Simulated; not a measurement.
# Simulated STM of Ir(100)-p(2x2)-Fe surface alloy, part 3 of 3

Aim: Tersoff-Hamann images and vacuum spectra of Ir(100)-p(2x2)-Fe surface alloy.

Plane-wave DFT, PBE, built-in PAW (the session's first sound run).

So far, work function, upper face (eV): step 2 (relaxing the slab) 5.30.

### Step 3. Images and spectra (continued)

Level of this step: plane-wave DFT, PBE, built-in PAW; Tersoff-Hamann images.

Band density in the ca plane at fractional y = 0.500, with atoms of Ir and Fe within 0.2 Å of it.

Values in units of 1e-2 Å⁻³, 8 rows by 16 columns, each cell a mean:
```
0.0 0.1 0.1 1.1 2.3 0.6 0.1 2.4 3.2 1.0 0.1 0.0 0.0 0.0 0.0 0.0
0.1 0.3 0.3 0.2 0.4 0.1 0.2 0.2 0.8 0.4 0.0 0.0 0.0 0.0 0.0 0.0
0.1 0.2 0.2 0.3 0.8 0.2 0.2 0.4 1.2 0.2 0.0 0.0 0.0 0.0 0.0 0.0
0.0 0.1 0.1 1.3 2.7 0.7 0.1 2.6 9.9 0.3 0.0 0.0 0.0 0.0 0.0 0.0
0.0 0.1 0.1 1.0 2.2 0.5 0.1 1.7 6.3 0.3 0.0 0.0 0.0 0.0 0.0 0.0
0.1 0.3 0.2 0.2 0.4 0.1 0.2 0.2 0.7 0.2 0.0 0.0 0.0 0.0 0.0 0.0
0.1 0.2 0.2 0.3 0.8 0.2 0.2 0.5 1.3 0.5 0.0 0.0 0.0 0.0 0.0 0.0
0.0 0.1 0.1 1.6 2.8 0.9 0.1 3.2 3.9 1.2 0.1 0.0 0.0 0.0 0.0 0.0
```
Columns run along c (16.0 Å, from fractional 0.27 to 0.96 of the cell), rows up along a (5.4 Å). Atoms in or near the plane, at fractional coordinates: Ir at (0.45, 0.00), Ir at (0.45, 0.50), Ir at (0.62, 0.00), Fe at (0.62, 0.50).

Band density in the ca plane at fractional y = 0.500, with atoms of Ir and Fe within 0.2 Å of it.

Values in units of 1e-1 Å⁻³, 8 rows by 16 columns, each cell a mean:
```
0.0 0.1 0.1 0.5 1.2 0.3 0.0 1.1 1.5 0.5 0.0 0.0 0.0 0.0 0.0 0.0
0.0 0.2 0.1 0.1 0.3 0.1 0.1 0.1 0.4 0.2 0.0 0.0 0.0 0.0 0.0 0.0
0.0 0.2 0.1 0.1 0.4 0.1 0.1 0.2 0.5 0.1 0.0 0.0 0.0 0.0 0.0 0.0
0.0 0.1 0.1 0.6 1.3 0.4 0.0 1.1 4.5 0.1 0.0 0.0 0.0 0.0 0.0 0.0
0.0 0.1 0.1 0.5 1.1 0.3 0.1 0.8 2.8 0.1 0.0 0.0 0.0 0.0 0.0 0.0
0.0 0.2 0.1 0.1 0.2 0.1 0.1 0.1 0.3 0.1 0.0 0.0 0.0 0.0 0.0 0.0
0.0 0.1 0.1 0.1 0.5 0.1 0.1 0.2 0.6 0.2 0.0 0.0 0.0 0.0 0.0 0.0
0.0 0.1 0.1 0.7 1.4 0.4 0.0 1.5 1.8 0.6 0.0 0.0 0.0 0.0 0.0 0.0
```
Columns run along c (16.0 Å, from fractional 0.27 to 0.96 of the cell), rows up along a (5.4 Å). Atoms in or near the plane, at fractional coordinates: Ir at (0.45, 0.00), Ir at (0.45, 0.50), Ir at (0.62, 0.00), Fe at (0.62, 0.50).

By hand: a state at energy E under a flat barrier decays with κ = 0.512 √(barrier in eV) Å⁻¹. For the window at +0.1 V the mean barrier is 5.32 − (+0.05) = 5.27 eV, so κ = 1.18 Å⁻¹ for states at the zone centre; the fit gives 1.21 Å⁻¹. It is larger, as for states with momentum along the surface, which decay faster.

Over the biases and setpoints the corrugation runs from 0.17 to 0.37 Å.

### Step 4. The same run with other settings

A run with a changed input: it repeats the earlier run that gave the images with kpoints.mp_grid.grid from [12, 12, 1] to [3, 3, 1]; its output block differs too.

Input file input.yaml:

```yaml
crystal:
  lattice:
    - [5.4305800795, 0.0, 0.0]
    - [0.0, 5.4305800795, 0.0]
    - [0.0, 0.0, 23.06]
  atoms:
    - { symbol: Ir, position: [0.25, 0.25, 0.3686036427] }
    - { symbol: Ir, position: [0.25, 0.75, 0.3686036427] }
    - { symbol: Ir, position: [0.75, 0.25, 0.3686036427] }
    - { symbol: Ir, position: [0.75, 0.75, 0.3686036427] }
    - { symbol: Ir, position: [0.0, 0.0, 0.4518647008] }
    - { symbol: Ir, position: [0.0, 0.5, 0.4518647008] }
    - { symbol: Ir, position: [0.5, 0.0, 0.4518647008] }
    - { symbol: Ir, position: [0.5, 0.5, 0.4518647008] }
    - { symbol: Ir, position: [0.2510864707, 0.2510864707, 0.5372968434] }
    - { symbol: Ir, position: [0.2510864707, 0.7489135293, 0.5372968434] }
    - { symbol: Ir, position: [0.7489135293, 0.2510864707, 0.5372968434] }
    - { symbol: Ir, position: [0.7489135293, 0.7489135293, 0.5372968434] }
    - { symbol: Ir, position: [0.0, 0.0, 0.6171607188] }
    - { symbol: Ir, position: [0.0, 0.5, 0.6168881856] }
    - { symbol: Ir, position: [0.5, 0.0, 0.6168881856] }
    - { symbol: Fe, position: [0.5, 0.5, 0.6177659684], spin: 3.0 }
magnetization:
  spin_polarized: true
kpoints:
  mp_grid: { grid: [3, 3, 1] }
hamiltonian:
  xc: pbe
scf:
  occupations: { method: fermi_dirac, width: 0.05 }
  convergence: { dr2_threshold: 1.0e-09 }
  n_extra_bands: 31
efield:
  axis: 3
  dipole_correction: true
  ramp_position: 0.97
  ramp_width: 0.06
output:
  band_densities: [{ e_range: [-0.5, 0] }, { e_range: [0, 0.5] }]
  write_potential: true
  write_density: true
  volumetric_format: npy
```

Command:

```
$ dft run input.yaml --threads 4 --pin off --max-ram 12288MiB --backend cpu --events-out ev --progress --plain --runs-dir out
```

Numbers of over 12 decimals in the logs are rounded to 6 here.

The log of the run:

```text
[...]
Crystal: 16 atoms, lattice volume = 680.067 Å³
Basis set: ecut = 420 eV, 13281 PW (Γ)
Bands: 167, of which v1, the nominal top of the filled ones, is band 136 counted from 1 (135 counted from 0)
Symmetry: 8 space group operations
k-points: 3 of 9
[...]
Starting moments: Σ|m| = 3 μB on 1 of 16 sites
[...]
SCF iter   1: F=—  HF=-183501.472994 eV  |F-HF|=—  |Δ(HF+E_count)|=         —  Δρ=1.91e-2 (↑1.49e-2 ↓1.91e-2)  dr2=1.04e1  dr2_m=5.22e-1  M=3.108 μB ∫|m|=4.099 μB  β_m=1.00  ethr=3.10e-3  p=-0.000 e·Å  D=-9.02e-7 V/Å  ΔV_dip=0.00 eV  dr2_dipole=7.90e-3  V_vac-E_F(+/−)=6.68/6.68 eV  ⟨swp⟩=8.5  Hψ=4323  notcnv=0  defer=10
[...]
SCF iter  17: F=-183499.340350 eV  HF=-183499.340350 eV  |F-HF|=6.69e-10  |Δ(HF+E_count)|=  1.75e-10  Δρ=1.27e-7 (↑1.12e-7 ↓1.27e-7)  dr2=1.62e-10  dr2_m=6.51e-11  M=2.395 μB ∫|m|=4.279 μB  ethr=1.00e-12  p=0.042 e·Å  D=1.12e-2 V/Å  ΔV_dip=-0.26 eV  dr2_dipole=4.14e-13  V_vac-E_F(+/−)=5.37/5.63 eV  ⟨swp⟩=18.7  Hψ=3709  notcnv=0
SCF 1 converged in 17 iterations: F = -183499.340350 eV  dr2 = 1.62e-10
[...]
SCF converged after 17 iterations
Magnetization: 2.3951 μB (136.6975 up, 134.3025 down)
Absolute magnetization: 4.2967 μB (∫|ρ↑−ρ↓|, with the PAW one-centre terms)
[...]
Per-site moments (μB) at R_I (Å): [(-0.039889, 1.120057), (-0.039889, 1.120057), (-0.039889, 1.120057), (-0.039889, 1.120057), (-0.157002, 1.120057), (-0.055106, 1.120057), (-0.055106, 1.120057), (-0.085715, 1.120057), (-0.000511321, 1.095657), (-0.000511321, 1.095657), (-0.000511321, 1.095657), (-0.000511321, 1.095657), (-0.090181, 1.099932), (0.040238, 1.095657), (0.040238, 1.095657), (2.967060, 1.098966)]
Free energy (F): -183499.340350 eV
[...]
Internal energy: -183499.159616 eV  (E = F + TS)
E sigma→0 (E₀):  -183499.249983 eV
Entropy (-TS):   -0.180734 eV (-11.296 meV/atom)
Fermi energy:    4.629860 eV
Dipole field:    D = 0.011206 V/Å  (p = 0.042115 e·Å, saw-weighted, corrected)
Work function:   Φ+ = 5.3742 eV   Φ− = 5.6326 eV
[...]
--- Band table (eV; the first three rows and the last of 6) ---
  k-point 0 ↑: bands = [... 132 lower, 4.7976, 4.8063, 4.9265, 5.1236, 5.1304, 5.3320, 5.3372, 5.3372, ... 27 higher]
  k-point 1 ↑: bands = [... 132 lower, 4.3757, 4.4940, 4.5128, 4.5336, 4.7357, 4.7393, 4.9702, 4.9909, ... 27 higher]
  k-point 2 ↑: bands = [... 132 lower, 4.0774, 4.0978, 4.2313, 4.2812, 4.3107, 4.3792, 4.5605, 4.6704, ... 27 higher]
  k-point 2 ↓: bands = [... 132 lower, 4.2443, 4.3076, 4.3868, 4.4518, 4.6353, 4.6477, 4.7828, 4.8806, ... 27 higher]
--- Band densities, each state counted as filled ---
  window                                       electrons  max residual (eV)  cut levels
  e_range: [-0.5, 0]                 5.333333 + 6.222222             1.5e-6           0
  e_range: [0, 0.5]                  5.222222 + 5.666667             1.5e-5           0
```

Run time: 25 s. Hardware: 4 threads of AMD EPYC 9R14 (Zen 4), shared host; peak memory 2.6 GiB.

| quantity | this run | earlier run | difference |
| --- | --- | --- | --- |
| work function, upper face (eV) | 5.374 | 5.321 | 0.053 |
| work function, lower face (eV) | 5.633 | 5.575 | 0.057 |
| dipole along the normal (e·Å) | 0.04212 | 0.04140 | 7.1e-4 |
| total moment (μB) | 2.395 | 3.530 | -1.1 |
| decay constant at -0.5 V (Å⁻¹) | 1.246 | 1.253 | -0.0063 |
| corrugation at -0.5 V, setpoint from 3.5 Å (Å) | 0.1952 | 0.3718 | -0.18 |
| corrugation at -0.5 V, setpoint from 3.5 Å, polarised tip (Å) | 0.1511 | 0.3686 | -0.22 |
| decay constant at +0.5 V (Å⁻¹) | 1.184 | 1.220 | -0.036 |
| corrugation at +0.5 V, setpoint from 3.5 Å (Å) | 0.2880 | 0.2119 | 0.076 |

What moves beyond 0.01 in its unit (for the dipole 0.5 % and 5e-5 e·Å, for corrugations under 0.1 Å a tenth of their size): total moment (-1.14 μB), corrugation at -0.5 V, setpoint from 3.5 Å, polarised tip (-0.217 Å), corrugation at -0.5 V, setpoint from 3.5 Å (-0.177 Å), corrugation at +0.5 V, setpoint from 3.5 Å (+0.0761 Å) and work function, lower face (+0.0571 eV), among others.

The change shows in the results, which are not taken further.

### Step 5. The same run with other settings

An input spoilt on purpose, to show how the run answers: it repeats the earlier run that gave the images with scf.occupations from method: fermi_dirac, width: 0.05 removed, and scf.max_iter set to 100; its output block differs too.

input.yaml, as its differences from that of step 4:

```diff
@@ -25,3 +25,3 @@
 kpoints:
-  mp_grid: { grid: [3, 3, 1] }
+  mp_grid: { grid: [12, 12, 1] }
 hamiltonian:
@@ -29,5 +29,5 @@
 scf:
-  occupations: { method: fermi_dirac, width: 0.05 }
   convergence: { dr2_threshold: 1.0e-09 }
   n_extra_bands: 31
+  max_iter: 100
 efield:
```

The log of the run:

```text
Error: YAML parse error: `scf.occupations.method` is required: fixed only where the cell keeps a band gap throughout the run, explicit beside scf.occupations.values (under evaluate: without them), else a smearing such as fermi_dirac (scf.occupations.width is optional; its entry in the input reference gives the default)
```

Elapsed: 0.03 s, on 4 threads; peak memory 0.032 GiB.

The program refused the input before any cycle.

The program's message: “Error: YAML parse error: `scf.occupations.method` is required: fixed only where the cell keeps a band gap throughout the run, explicit beside scf.occupations.values (under evaluate: without them), els …”

The fault put into the input: no occupation method.

### Step 6. Results

| Item | Value |
| --- | --- |
| work function | 5.32 eV |
| filled states, sample bias -0.1 V, setpoint the mean density at 3.5 Å | corrugation 0.29 Å, highest over Ir |
| filled states, sample bias -0.5 V, setpoint the mean density at 3.5 Å | corrugation 0.37 Å, highest over Ir |
| filled states, sample bias -1 V, setpoint the mean density at 3.5 Å | corrugation 0.33 Å, highest over Ir |
| empty states, sample bias +0.1 V, setpoint the mean density at 3.5 Å | corrugation 0.17 Å, highest over Ir |
| empty states, sample bias +0.5 V, setpoint the mean density at 3.5 Å | corrugation 0.21 Å, highest over Ir |
| empty states, sample bias +1 V, setpoint the mean density at 3.5 Å | corrugation 0.17 Å, highest over Ir |

The bright spots lie over Ir in the filled states and over Ir in the empty states, with corrugations from 0.17 to 0.37 Å. Between 3 and 5 Å the density falls as exp(−2κz) with κ from 1.17 to 1.28 Å⁻¹, so the current drops by a factor of 10 to 13 per ångström. A spin-polarised tip changes the corrugation; over all biases run the largest change is from 0.17 to 0.13 Å. Windows of 0.1 eV or less hold few states of the mesh, so their images are sensitive to sampling. The Tersoff-Hamann model takes an s-wave tip and leaves out forces between tip and sample. The in-plane cell was held at the value typed in, not relaxed. The magnetic order is the one reached from the typed start; other orders were not compared. Spin-orbit coupling is left out, which matters for the bands of elements this heavy.

[Logs are printed without paths, hosts, clocks, repeated set-up lines and the standing remarks that a program may print on its own settings, such as how far it seeks lower states.]

[Hosts, paths, dates, database ids (printed as entryN), source tags and the programs' standing remarks are cut or masked in the printed files.]
